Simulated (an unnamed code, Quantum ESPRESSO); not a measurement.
Computed results, one entry a study.

### Complex bands of AlN, zinc blende type, lattice constant set to 4.463 Å

The structure is cubic, space group F-43m (No. 216). The conventional cell has a = 4.463 Å, b = 4.463 Å, c = 4.463 Å, α = 90.00°, β = 90.00°, γ = 90.00°. Nearest to Al lie 4 N at 1.93 Å. Nearest to N lie 4 Al at 1.93 Å. Farther neighbours and most contacts between anions are not listed.

```xyz
4
Lattice="3.1558 0.0000 0.0000 0.0000 3.1558 0.0000 0.0000 0.0000 4.4630" Properties=species:S:1:pos:R:3 pbc="T T T"
Al    0.0000    0.0000    0.0000
N     1.5779    0.0000    1.1158
Al    1.5779    1.5779    2.2315
N     0.0000    1.5779    3.3472
```

```yaml
method: plane-wave DFT, LDA, PseudoDojo norm-conserving pseudopotentials (and 2 further levels or steps)
program: Quantum ESPRESSO 7.5 and the unnamed code
settings_of_one_run: cutoff 72 Ry, fixed occupations, nbnd 12, SCF threshold 1.00e-9 Ry, dojo-sr-lda-0.4.1-standard potentials, 8×8×6 k-mesh, mpi ranks 2, pools 2, omp threads 1
notes: The structure was built from a prototype and need not be the compound’s stable phase. A semilocal gap is too small, often by a third to a half and by more in narrow-gap crystals, so real barriers decay faster.
gap_on_the_scf_mesh: 3.22 eV
smallest_kappa_at_mid_gap_among_the_four_k_points_at_the_zone_centre: 0.256 Å⁻¹
peak_of_the_smallest_kappa_in_the_stop_band_at_the_zone_centre: 0.257 Å⁻¹
peak_of_the_smallest_kappa_in_the_stop_band_at_1_over_2_0: 0.477 Å⁻¹
peak_of_the_smallest_kappa_in_the_stop_band_at_1_over_2_1_over_2: 0.365 Å⁻¹
peak_of_the_smallest_kappa_in_the_stop_band_at_1_over_4_0: 0.499 Å⁻¹
energy_of_the_peak_at_the_zone_centre_over_the_highest_filled_level: 1.68 eV
peak_at_the_zone_centre_by_dft: 0.256 Å⁻¹
```

With a gap of 3.22 eV on the mesh, the smallest κ at mid-gap among the four k points, at the zone centre is 0.256 Å⁻¹ (LDA, PseudoDojo norm-conserving). For a barrier with the Fermi level at mid-gap the slowest state found, at the zone centre, loses a factor of ten in probability every 4.5 Å or so.

Wall times in the study that this comes from, which may hold more runs than are used here (LDA, AlN, 4 atoms), on shared hosts:

| program | run | k-mesh | cutoff | hardware | wall time |
| --- | --- | --- | --- | --- | --- |
| unnamed code | SCF and transmission | 8×8×6 | 420 eV | 2 threads of Intel Xeon 6975P-C (Granite Rapids) | 5.1 s |

Each time is that of one step. Some steps read the files of earlier runs, which need not all be listed here.

[Logs are printed without paths, hosts, clocks, repeated set-up lines and the standing remarks that a program may print on its own settings, such as how far it seeks lower states.]

[Hosts, paths, dates, database ids (printed as entryN), source tags and the programs' standing remarks are cut or masked in the printed files.]

[Maps of the electrostatic potential energy from the unnamed code leave out the sawtooth potential of an applied field or a dipole correction, so their vacuum need not be flat; planar profiles and work functions include it.]
